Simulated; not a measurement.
Computed results, one entry a study.

```xyz
5
Lattice="4.062 0.000 0.000 0.000 4.062 0.000 0.000 0.000 4.062" Properties=species:S:1:pos:R:3 pbc="T T T" subject="A hypothetical structure for CuH3Pb" method="DFT, PBEsol, plane-wave PAW, files of the set soft_1, scalar-relativistic, ferromagnetic start, cell and ions relaxed at zero pressure; PAW set soft_1" program="unnamed code" settings="cutoff 420 eV, 8×8×8 k-mesh, Fermi-Dirac occupations, smearing width 0.05 eV, collinear spin, PAW set soft 1, starting moments 0 0.6 0 0 0 μB" cost="1 run, 16 s in all on 4 threads of Arm Neoverse V1, shared host (the runs of this entry)" notes="The program’s warnings: seeded moment not kept. Spin-orbit coupling is left out, which can matter for elements this heavy." space_group_relaxed="Pm-3m" conventional_cell="a = 4.062, b = 4.062, c = 4.062 Å; α = 90.0°, β = 90.0°, γ = 90.0°" volume_per_atom="13.40 Å³ (guess 8.77)" total_moment="0.00 μB in the cell of 5 atoms"
Pb    2.031    2.031    2.031
Cu    0.000    0.000    0.000
H     2.031    2.031    0.000
H     0.000    2.031    2.031
H     2.031    0.000    2.031
```

[Logs are printed without paths, hosts, clocks, repeated set-up lines and the standing remarks that a program may print on its own settings, such as how far it seeks lower states.]

[Hosts, paths, dates, database ids (printed as entryN), source tags and the programs' standing remarks are cut or masked in the printed files.]
